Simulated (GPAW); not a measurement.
# 1T-CaCl2 monolayer in an electric field

Wanted: the out-of-plane polarisability of 1T-CaCl2 monolayer.

Program: GPAW 26.7.0. Level of theory: GPAW, PAW setups; layer in a repeated cell with vacuum, relaxation of atoms and in-plane cell, in the first sound run; inputs show where later runs differ. Results are calculated unless marked as measured.

## (1) Starting point

The cell holds 3 atoms: 2 Cl and 1 Ca. Cell: a = 3.762 Å, b = 3.762 Å, c = 21.247 Å, α = 90.0°, β = 90.0°, γ = 120.0°. Vacuum lies along c.

## (2) Relaxing the atoms

Forces are removed first; all later runs use this geometry.

Input file run.py:

```python
import json
import numpy as np
from ase import Atoms
from ase.filters import FrechetCellFilter
from ase.optimize import BFGS
from gpaw import GPAW, PW

slab = Atoms(
    ['Cl', 'Ca', 'Cl'],
    positions=[
        [1.88123, 1.08613, 9.00000],
        [0.00000, 0.00000, 10.62366],
        [-0.00000, 2.17225, 12.24731]],
    cell=[[3.76245, 0.0, 0.0], [-1.88123, 3.25838, 0.0], [0.0, 0.0, 21.2473]],
    pbc=[True, True, True])

slab.calc = GPAW(mode=PW(600), xc='PBE', kpts={'size': (9, 9, 1), 'gamma': True},
                 occupations={'name': 'fermi-dirac', 'width': 0.05}, nbands='160%',
                 convergence={'density': 1e-05}, maxiter=200,
                 symmetry={'tolerance': 1e-3}, txt='slab.txt')
result = {}
# The in-plane cell is free; stress needs a cell that repeats along all three vectors
path = []
opt = BFGS(FrechetCellFilter(slab, mask=[1, 1, 0, 0, 0, 1]), maxstep=0.2)
opt.attach(lambda: path.append((slab.get_potential_energy(), slab.positions.tolist(), slab.get_forces().tolist())))
result['relaxed'] = bool(opt.run(fmax=0.02, steps=45))
result['path'] = path
result['cell'] = slab.cell.tolist()
print('in-plane lattice', slab.cell.cellpar().round(4)[[0, 1, 5]])
energy = slab.get_potential_energy()
fermi = slab.calc.get_fermi_level()
v = slab.calc.get_electrostatic_potential().mean((0, 1)) - fermi
n = slab.calc.get_pseudo_density().mean((0, 1))
L = slab.cell[2, 2]
z = np.arange(len(v)) * L / len(v)
low, high = slab.positions[:, 2].min(), slab.positions[:, 2].max()
below, above = np.interp([low - 6.8, high + 6.8], z, v)
slopes = [np.interp(x, z, np.gradient(v, z)) for x in (low - 6.8, high + 6.8)]
eps = np.array([[slab.calc.get_eigenvalues(k, s) for k in range(len(slab.calc.get_ibz_k_points()))]
                for s in range(slab.calc.get_number_of_spins())]) - fermi
top, bottom = eps[eps < 0].max(), eps[eps > 0].min()
dipole = slab.get_dipole_moment()[2]
print(f'energy {energy:.4f} eV, Fermi level {fermi:.4f} eV, dipole {dipole:.5f} e A')
print(f'potential 6.8 A off the faces, from the Fermi level: lower {below:.4f} eV, upper {above:.4f} eV')
print(f'slope of the potential there: lower {slopes[0]:.5f}, upper {slopes[1]:.5f} eV/A')
print(f'nearest levels on the mesh: {top:.4f} and {bottom:.4f} eV')
print('magnetic moment', round(slab.get_magnetic_moment(), 3))
result.update(energy=energy, fermi=fermi, dipole=dipole, below=below, above=above, slopes=slopes, edges=[top, bottom],
              z=z.tolist(), v=v.tolist(), n=n.tolist(), positions=slab.positions.tolist(),
              forces=slab.get_forces(apply_constraint=False).tolist(), moments=slab.get_magnetic_moments().tolist())
json.dump(result, open('result.json', 'w'))
```

Run with:

```sh
$ OMP_NUM_THREADS=1 OPENBLAS_NUM_THREADS=1 python run.py
```

Log:

```text
Step          Energy          fmax
BFGS:    0      -12.563802        0.834938
BFGS:    1      -12.585020        0.778039
BFGS:    2      -12.775533        0.473595
BFGS:    3      -12.785819        0.464971
BFGS:    4      -12.808500        0.382468
BFGS:    5      -12.830043        0.230561
BFGS:    6      -12.842782        0.096096
BFGS:    7      -12.844005        0.018440
in-plane lattice [  4.1396   4.1396 120.    ]
energy -12.8440 eV, Fermi level -3.0535 eV, dipole 0.00017 e A
potential 6.8 A off the faces, from the Fermi level: lower 5.2842 eV, upper 5.2838 eV
slope of the potential there: lower 0.00008, upper 0.00008 eV/A
nearest levels on the mesh: -2.8733 and 2.9368 eV
magnetic moment 0.0
```

Run time: 3.7 min. Hardware: 1 thread of AMD EPYC 7B13 (Zen 3), shared host; peak memory 0.39 GiB.

This step gave:

```yaml
dipole_along_the_normal: 1.67e-4 e·Å
levels_nearest_the_fermi_level_on_the_mesh: -2.873, 2.937 eV from the Fermi level
```

The electrostatic potential energy of an electron (without an applied field's), less the Fermi level, planar mean by z:

| z (Å) | electrostatic potential energy of an electron (without an applied field's), less the Fermi level, planar mean (eV) |
| --- | --- |
| 0.0 | 5.28 |
| 0.5 | 5.28 |
| 1.0 | 5.28 |
| 1.5 | 5.28 |
| 2.0 | 5.28 |
| 2.5 | 5.28 |
| 3.0 | 5.28 |
| 3.5 | 5.28 |
| 4.0 | 5.28 |
| 4.5 | 5.28 |
| 5.0 | 5.28 |
| 5.5 | 5.28 |
| 6.0 | 5.28 |
| 6.5 | 5.28 |
| 7.0 | 5.26 |
| 7.5 | 5.18 |
| 8.0 | 4.74 |
| 8.5 | 2.43 |
| 9.0 | -6.71 |
| 9.5 | -7.20 |
| 10.0 | -3.56 |
| 10.5 | -8.98 |
| 11.0 | -6.02 |
| 11.5 | -3.82 |
| 12.0 | -10.2 |
| 12.5 | -0.948 |
| 13.0 | 4.05 |
| 13.5 | 5.05 |
| 14.0 | 5.24 |
| 14.5 | 5.27 |
| 15.0 | 5.28 |
| 15.5 | 5.28 |
| 16.0 | 5.28 |
| 16.5 | 5.28 |
| 17.0 | 5.28 |
| 17.5 | 5.28 |
| 18.0 | 5.28 |
| 18.5 | 5.28 |
| 19.0 | 5.28 |
| 19.5 | 5.28 |
| 20.0 | 5.28 |
| 20.5 | 5.28 |
| 21.0 | 5.28 |

The pseudo valence density, planar mean oscillates, so the rows of the table below give means over windows of 0.5 Å about each position, cut where the curve ends. Its maxima inside the range that stand out by 2 % of the span (Å: e/Å³): 9.01: 0.323, 9.52: 0.351, 10.71: 0.643, 11.73: 0.351, 12.24: 0.323. Its minima: 9.18: 0.309, 9.86: 0.308, 11.39: 0.308, 12.07: 0.309.

Table of pseudo valence density, planar mean by z; means over each step:

| z (Å) | pseudo valence density, planar mean (e/Å³) |
| --- | --- |
| 6.0 | 5.1e-5 |
| 6.5 | 2.7e-4 |
| 7.0 | 0.00140 |
| 7.5 | 0.00745 |
| 8.0 | 0.0397 |
| 8.5 | 0.167 |
| 9.0 | 0.307 |
| 9.5 | 0.334 |
| 10.0 | 0.344 |
| 10.5 | 0.574 |
| 11.0 | 0.446 |
| 11.5 | 0.327 |
| 12.0 | 0.323 |
| 12.5 | 0.259 |
| 13.0 | 0.0837 |
| 13.5 | 0.0166 |
| 14.0 | 0.00312 |
| 14.5 | 6.0e-4 |
| 15.0 | 1.2e-4 |
| 15.5 | 2.2e-5 |

The relaxation lowered the energy of the cell by 0.280 eV (energies extrapolated to zero smearing; the optimiser's log prints free energies). The largest force left on a free atom is 0.0035 eV/Å.

## (3) The slab's potential

With the geometry fixed, the planar mean of the potential gives the vacuum level on each side.

This step: GPAW, PAW setups; slab in vacuum (GPAW 26.7.0).

The cell differs from the one that the last finished run ended in (c 21.247 → 20.799 Å).

run.py, as its differences from that of step 2:

```diff
@@ -3,4 +3,2 @@
 from ase import Atoms
-from ase.filters import FrechetCellFilter
-from ase.optimize import BFGS
 from gpaw import GPAW, PW
@@ -10,21 +8,14 @@
     positions=[
-        [1.88123, 1.08613, 9.00000],
-        [0.00000, 0.00000, 10.62366],
-        [-0.00000, 2.17225, 12.24731]],
-    cell=[[3.76245, 0.0, 0.0], [-1.88123, 3.25838, 0.0], [0.0, 0.0, 21.2473]],
-    pbc=[True, True, True])
+        [2.06978, 1.19499, 9.00000],
+        [0.00000, 0.00000, 10.39942],
+        [0.00000, 2.38997, 11.79884]],
+    cell=[[4.13955, 0.0, 0.0], [-2.06978, 3.58496, 0.0], [0.0, 0.0, 20.7988]],
+    pbc=[True, True, False])
 
-slab.calc = GPAW(mode=PW(600), xc='PBE', kpts={'size': (9, 9, 1), 'gamma': True},
+slab.calc = GPAW(mode=PW(400), xc='PBE', kpts={'size': (9, 9, 1), 'gamma': True},
                  occupations={'name': 'fermi-dirac', 'width': 0.05}, nbands='160%',
                  convergence={'density': 1e-05}, maxiter=200,
+                 poissonsolver={'dipolelayer': 'xy'},
                  symmetry={'tolerance': 1e-3}, txt='slab.txt')
 result = {}
-# The in-plane cell is free; stress needs a cell that repeats along all three vectors
-path = []
-opt = BFGS(FrechetCellFilter(slab, mask=[1, 1, 0, 0, 0, 1]), maxstep=0.2)
-opt.attach(lambda: path.append((slab.get_potential_energy(), slab.positions.tolist(), slab.get_forces().tolist())))
-result['relaxed'] = bool(opt.run(fmax=0.02, steps=45))
-result['path'] = path
-result['cell'] = slab.cell.tolist()
-print('in-plane lattice', slab.cell.cellpar().round(4)[[0, 1, 5]])
 energy = slab.get_potential_energy()
```

Log:

```text
energy -12.7607 eV, Fermi level -3.1367 eV, dipole 0.00046 e A
potential 6.8 A off the faces, from the Fermi level: lower 5.4182 eV, upper 5.4129 eV
slope of the potential there: lower -0.00001, upper 0.00001 eV/A
nearest levels on the mesh: -2.7430 and 3.0665 eV
magnetic moment 0.0
```

Run time: 14 s. Hardware: 1 thread; peak memory 0.22 GiB.

This step gave:

* dipole along the normal: 4.58e-4 e·Å
* levels nearest the Fermi level on the mesh: -2.743, 3.066 eV from the Fermi level
* upper work function: 5.413 eV
* lower work function: 5.418 eV
* upper ionisation energy: 8.156 eV

Table of electrostatic potential energy of an electron (without an applied field's), less the Fermi level, planar mean by z:

| z (Å) | electrostatic potential energy of an electron (without an applied field's), less the Fermi level, planar mean (eV) |
| --- | --- |
| 0.0 | 5.42 |
| 0.5 | 5.42 |
| 1.0 | 5.42 |
| 1.5 | 5.42 |
| 2.0 | 5.42 |
| 2.5 | 5.42 |
| 3.0 | 5.42 |
| 3.5 | 5.42 |
| 4.0 | 5.42 |
| 4.5 | 5.42 |
| 5.0 | 5.42 |
| 5.5 | 5.42 |
| 6.0 | 5.42 |
| 6.5 | 5.41 |
| 7.0 | 5.38 |
| 7.5 | 5.20 |
| 8.0 | 4.27 |
| 8.5 | -0.449 |
| 9.0 | -10.1 |
| 9.5 | -3.91 |
| 10.0 | -5.59 |
| 10.5 | -9.04 |
| 11.0 | -3.59 |
| 11.5 | -6.66 |
| 12.0 | -7.08 |
| 12.5 | 2.30 |
| 13.0 | 4.83 |
| 13.5 | 5.30 |
| 14.0 | 5.39 |
| 14.5 | 5.41 |
| 15.0 | 5.41 |
| 15.5 | 5.41 |
| 16.0 | 5.41 |
| 16.5 | 5.41 |
| 17.0 | 5.41 |
| 17.5 | 5.41 |
| 18.0 | 5.41 |
| 18.5 | 5.41 |
| 19.0 | 5.41 |
| 19.5 | 5.41 |
| 20.0 | 5.41 |
| 20.5 | 5.41 |

The pseudo valence density, planar mean oscillates, so the rows of the table below give means over windows of 1 Å about each position, cut where the curve ends. Its maxima inside the range that stand out by 2 % of the span (Å: e/Å³): 9.3: 0.351, 10.4: 0.661, 11.5: 0.351. Its minima: 9.7: 0.309, 11.0: 0.309.

Table of pseudo valence density, planar mean by z; means over each step:

z (Å), pseudo valence density, planar mean (e/Å³) and a bar:
```
        5      0.000 
        6      0.000 
        7      0.004 
        8      0.097 ######
        9      0.318 #####################
       10      0.450 ##############################
       11      0.395 ##########################
       12      0.293 ####################
       13      0.057 ####
       14      0.002 
       15      0.000 
       16      0.000
```

The layer is gapped, so the Fermi level lies somewhere inside the gap, set by smearing and numerics, and these work functions are no property of the material; the band edges below the vacuum level are. The potential is flat to 7.2e-6 eV/Å where it is read, so the vacuum is wide enough.

## (4) Field on

A uniform field along the normal polarises the slab; the atoms stay fixed, so this is the electronic response alone.

run.py, as its differences from that of step 3:

```diff
@@ -4,2 +4,3 @@
 from gpaw import GPAW, PW
+from gpaw.external import ConstantElectricField
 
@@ -18,2 +19,3 @@
                  poissonsolver={'dipolelayer': 'xy'},
+                 external=ConstantElectricField(-0.2, [0, 0, 1]),
                  symmetry={'tolerance': 1e-3}, txt='slab.txt')
```

Log:

```text
energy -12.7665 eV, Fermi level -3.4671 eV, dipole -0.05842 e A
potential 6.8 A off the faces, from the Fermi level: lower 5.3902 eV, upper 6.1026 eV
slope of the potential there: lower -0.00001, upper 0.00001 eV/A
nearest levels on the mesh: -2.4093 and 3.3949 eV
magnetic moment 0.0
```

The job ended after 32 s (1 thread; peak memory 0.31 GiB).

This step gave:

```
dipole along the normal                                         : -0.05842 e·Å
levels nearest the Fermi level on the mesh                      : -2.409, 3.395 eV from the Fermi level
potential below the slab, the applied field's own ramp left out : 5.390 eV from the Fermi level
potential above the slab, the applied field's own ramp left out : 6.103 eV from the Fermi level
```

The electrostatic potential energy of an electron (without an applied field's), less the Fermi level, planar mean by z:

| z (Å) | electrostatic potential energy of an electron (without an applied field's), less the Fermi level, planar mean (eV) |
| --- | --- |
| 0.0 | 5.75 |
| 0.5 | 5.39 |
| 1.0 | 5.39 |
| 1.5 | 5.39 |
| 2.0 | 5.39 |
| 2.5 | 5.39 |
| 3.0 | 5.39 |
| 3.5 | 5.39 |
| 4.0 | 5.39 |
| 4.5 | 5.39 |
| 5.0 | 5.39 |
| 5.5 | 5.39 |
| 6.0 | 5.39 |
| 6.5 | 5.38 |
| 7.0 | 5.35 |
| 7.5 | 5.19 |
| 8.0 | 4.28 |
| 8.5 | -0.391 |
| 9.0 | -9.94 |
| 9.5 | -3.70 |
| 10.0 | -5.31 |
| 10.5 | -8.69 |
| 11.0 | -3.19 |
| 11.5 | -6.18 |
| 12.0 | -6.52 |
| 12.5 | 2.93 |
| 13.0 | 5.50 |
| 13.5 | 5.98 |
| 14.0 | 6.08 |
| 14.5 | 6.10 |
| 15.0 | 6.10 |
| 15.5 | 6.10 |
| 16.0 | 6.10 |
| 16.5 | 6.10 |
| 17.0 | 6.10 |
| 17.5 | 6.10 |
| 18.0 | 6.10 |
| 18.5 | 6.10 |
| 19.0 | 6.10 |
| 19.5 | 6.10 |
| 20.0 | 6.10 |
| 20.5 | 6.03 |

Force by atom:

| atom | x (eV/Å) | y (eV/Å) | z (eV/Å) | size |
| --- | --- | --- | --- | --- |
| Cl1 | 0.000 | 0.000 | 0.058 | 0.058 |
| Ca2 | 0.000 | 0.000 | -0.129 | 0.129 |
| Cl3 | 0.000 | 0.000 | 0.071 | 0.071 |

The dipole is now -0.0584 e Å, against 4.6e-4 in the run without a field.

## (5) In a field

run.py, as its differences from that of step 4:

```diff
@@ -19,3 +19,3 @@
                  poissonsolver={'dipolelayer': 'xy'},
-                 external=ConstantElectricField(-0.2, [0, 0, 1]),
+                 external=ConstantElectricField(-0.1, [0, 0, 1]),
                  symmetry={'tolerance': 1e-3}, txt='slab.txt')
```

Log:

```text
energy -12.7621 eV, Fermi level -3.4615 eV, dipole -0.02921 e A
potential 6.8 A off the faces, from the Fermi level: lower 5.5624 eV, upper 5.9186 eV
slope of the potential there: lower -0.00001, upper 0.00001 eV/A
nearest levels on the mesh: -2.4173 and 3.3909 eV
magnetic moment 0.0
```

Elapsed: 32 s, on 1 thread; peak memory 0.31 GiB.

Numbers from this step:

- dipole along the normal: -0.02921 e·Å
- levels nearest the Fermi level on the mesh: -2.417, 3.391 eV from the Fermi level
- potential below the slab, the applied field's own ramp left out: 5.562 eV from the Fermi level
- potential above the slab, the applied field's own ramp left out: 5.919 eV from the Fermi level

Table of electrostatic potential energy of an electron (without an applied field's), less the Fermi level, planar mean by z:

| z (Å) | electrostatic potential energy of an electron (without an applied field's), less the Fermi level, planar mean (eV) |
| --- | --- |
| 0 | 5.74 |
| 1 | 5.56 |
| 2 | 5.56 |
| 3 | 5.56 |
| 4 | 5.56 |
| 5 | 5.56 |
| 6 | 5.56 |
| 7 | 5.52 |
| 8 | 4.43 |
| 9 | -9.85 |
| 10 | -5.29 |
| 11 | -3.23 |
| 12 | -6.64 |
| 13 | 5.32 |
| 14 | 5.90 |
| 15 | 5.92 |
| 16 | 5.92 |
| 17 | 5.92 |
| 18 | 5.92 |
| 19 | 5.92 |
| 20 | 5.92 |

Force by atom:

| atom | x (eV/Å) | y (eV/Å) | z (eV/Å) | size |
| --- | --- | --- | --- | --- |
| Cl1 | 0.0000 | 0.0000 | 0.0267 | 0.0267 |
| Ca2 | 0.0000 | 0.0000 | -0.0646 | 0.0646 |
| Cl3 | 0.0000 | 0.0000 | 0.0377 | 0.0377 |

The dipole is now -0.0292 e Å, against 4.6e-4 in the run without a field.

## (6) Field on

run.py, as its differences from that of step 5:

```diff
@@ -19,3 +19,3 @@
                  poissonsolver={'dipolelayer': 'xy'},
-                 external=ConstantElectricField(-0.1, [0, 0, 1]),
+                 external=ConstantElectricField(-0.05, [0, 0, 1]),
                  symmetry={'tolerance': 1e-3}, txt='slab.txt')
```

Log:

```text
energy -12.7610 eV, Fermi level -3.4602 eV, dipole -0.01460 e A
potential 6.8 A off the faces, from the Fermi level: lower 5.6500 eV, upper 5.8281 eV
slope of the potential there: lower -0.00001, upper 0.00001 eV/A
nearest levels on the mesh: -2.4192 and 3.3899 eV
magnetic moment 0.0
```

Wall time 31 s (1 thread); peak memory 0.31 GiB.

The electrostatic potential energy of an electron (without an applied field's), less the Fermi level, planar mean by z:

| z (Å) | electrostatic potential energy of an electron (without an applied field's), less the Fermi level, planar mean (eV) |
| --- | --- |
| 0 | 5.74 |
| 1 | 5.65 |
| 2 | 5.65 |
| 3 | 5.65 |
| 4 | 5.65 |
| 5 | 5.65 |
| 6 | 5.65 |
| 7 | 5.61 |
| 8 | 4.51 |
| 9 | -9.80 |
| 10 | -5.28 |
| 11 | -3.25 |
| 12 | -6.70 |
| 13 | 5.24 |
| 14 | 5.81 |
| 15 | 5.83 |
| 16 | 5.83 |
| 17 | 5.83 |
| 18 | 5.83 |
| 19 | 5.83 |
| 20 | 5.83 |

## (7) Field on

run.py, as its differences from that of step 6:

```diff
@@ -19,3 +19,3 @@
                  poissonsolver={'dipolelayer': 'xy'},
-                 external=ConstantElectricField(-0.05, [0, 0, 1]),
+                 external=ConstantElectricField(0.05, [0, 0, 1]),
                  symmetry={'tolerance': 1e-3}, txt='slab.txt')
```

Log:

```text
energy -12.7610 eV, Fermi level -3.4601 eV, dipole 0.01460 e A
potential 6.8 A off the faces, from the Fermi level: lower 5.8280 eV, upper 5.6500 eV
slope of the potential there: lower -0.00001, upper 0.00001 eV/A
nearest levels on the mesh: -2.4193 and 3.3898 eV
magnetic moment 0.0
```

It took 30 s on 1 thread; peak memory 0.31 GiB.

## (8) Field on

run.py, as its differences from that of step 7:

```diff
@@ -19,3 +19,3 @@
                  poissonsolver={'dipolelayer': 'xy'},
-                 external=ConstantElectricField(0.05, [0, 0, 1]),
+                 external=ConstantElectricField(0.1, [0, 0, 1]),
                  symmetry={'tolerance': 1e-3}, txt='slab.txt')
```

Log:

```text
energy -12.7621 eV, Fermi level -3.4614 eV, dipole 0.02921 e A
potential 6.8 A off the faces, from the Fermi level: lower 5.9184 eV, upper 5.5623 eV
slope of the potential there: lower -0.00001, upper 0.00001 eV/A
nearest levels on the mesh: -2.4174 and 3.3907 eV
magnetic moment 0.0
```

Elapsed: 30 s, on 1 thread; peak memory 0.31 GiB.

Table of electrostatic potential energy of an electron (without an applied field's), less the Fermi level, planar mean by z:

| z (Å) | electrostatic potential energy of an electron (without an applied field's), less the Fermi level, planar mean (eV) |
| --- | --- |
| 0.0 | 5.74 |
| 0.5 | 5.92 |
| 1.0 | 5.92 |
| 1.5 | 5.92 |
| 2.0 | 5.92 |
| 2.5 | 5.92 |
| 3.0 | 5.92 |
| 3.5 | 5.92 |
| 4.0 | 5.92 |
| 4.5 | 5.92 |
| 5.0 | 5.92 |
| 5.5 | 5.92 |
| 6.0 | 5.92 |
| 6.5 | 5.91 |
| 7.0 | 5.87 |
| 7.5 | 5.69 |
| 8.0 | 4.75 |
| 8.5 | 0.00834 |
| 9.0 | -9.65 |
| 9.5 | -3.52 |
| 10.0 | -5.24 |
| 10.5 | -8.72 |
| 11.0 | -3.31 |
| 11.5 | -6.41 |
| 12.0 | -6.87 |
| 12.5 | 2.48 |
| 13.0 | 4.99 |
| 13.5 | 5.45 |
| 14.0 | 5.54 |
| 14.5 | 5.56 |
| 15.0 | 5.56 |
| 15.5 | 5.56 |
| 16.0 | 5.56 |
| 16.5 | 5.56 |
| 17.0 | 5.56 |
| 17.5 | 5.56 |
| 18.0 | 5.56 |
| 18.5 | 5.56 |
| 19.0 | 5.56 |
| 19.5 | 5.56 |
| 20.0 | 5.56 |
| 20.5 | 5.60 |

The dipole is now 0.0292 e Å, against 4.6e-4 in the run without a field.

(Continued in part 2 of 2.)

[Logs are printed without paths, hosts, clocks, repeated set-up lines and the standing remarks that a program may print on its own settings, such as how far it seeks lower states.]

[Hosts, paths, dates, database ids (printed as entryN), source tags and the programs' standing remarks are cut or masked in the printed files.]
